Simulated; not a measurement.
**What do other settings change for random alloy of the diamond Si-Ge line, x = 0.75 (64 atoms)?**

The cell holds 64 atoms: 48 Ge and 16 Si. Cell: a = 11.374 Å, b = 11.374 Å, c = 11.374 Å, α = 90.0°, β = 90.0°, γ = 90.0°. It derives from Si and Ge. Diamond Si-Ge: 64 atoms, 48 of 64 Si sites given to Ge at random, cell and internal coordinates interpolated linearly between the end members (Vegard's rule); not relaxed, displaced by a Gaussian of 0.02 Å. Lattice constants are starting values near those of PBE.

Geometry: as built.

Reference run: Kohn-Sham DFT, PBE, PAW (set soft_2), plane waves, cutoff 420 eV, Γ point, fixed occupations.

```
r.m.s. force component                           : 0.3563 eV/Å
pressure                                         : -0.1662 GPa
gap (highest filled to lowest empty level) : 0.1754 eV
SCF cycles                                       : 9
time                                             : 30 s on 4 threads of Arm Neoverse V1, shared host
```

**Question.** The same geometry is run again with each of these changes. How far do the results move, and how long does each run take?
- cutoff 350 eV
- rPW86 exchange with PBE correlation+rVV10
- functional LDA
- functional BLYP
- scf.lower_state_search = "standard"

Each row is set against the plane-wave reference (Kohn-Sham DFT, PBE, PAW (set soft_2), plane waves; r.m.s. force component 0.356 eV/Å). Energies are set beside the reference only for runs with its functional, potentials and electron count. The program adds a Pulay correction for the finite basis to its stress, so pressure follows the cutoff otherwise than in a code without one. Times are for 4 threads of Arm Neoverse V1, shared host. The reference's time includes ELF and grids, which some other runs skip.

```csv
run,"Δ force, r.m.s. (meV/Å)",share of r.m.s. force (%),Δ energy (meV/atom),Δ pressure (GPa),Δ gap (eV),cycles,time,host memory (GiB)
reference,-,-,-,-,-,9,30 s,2.0
cutoff 350 eV,0.555,0.156,7.14,0.0491,-7.0e-4,9,23 s,1.6
rPW86 exchange with PBE correlation+rVV10,20.2,5.67,-,0.998,-0.120,8,39 s,2.5
functional LDA,53.3,15.0,-,-4.30,-0.161,11,31 s,1.9
functional BLYP,18.7,5.24,-,3.19,-0.103,10,30 s,2.0
scf.lower_state_search = "standard",0.001,2.0e-4,0,0,0,9,27 s,2.0
```

Scf.lower_state_search = "standard" had no effect here: forces stay within 0.002 meV/Å and the energy within 0.002 meV/atom. Among the changes of functional, dispersion, potentials or spin set against this reference, functional LDA moves the forces most, by 53 meV/Å r.m.s. (15 %). The setting cutoff 350 eV changes forces by 0.56 meV/Å r.m.s. 

[Logs are printed without paths, hosts, clocks, repeated set-up lines and the standing remarks that a program may print on its own settings, such as how far it seeks lower states.]

[Hosts, paths, dates, database ids (printed as entryN), source tags and the programs' standing remarks are cut or masked in the printed files.]
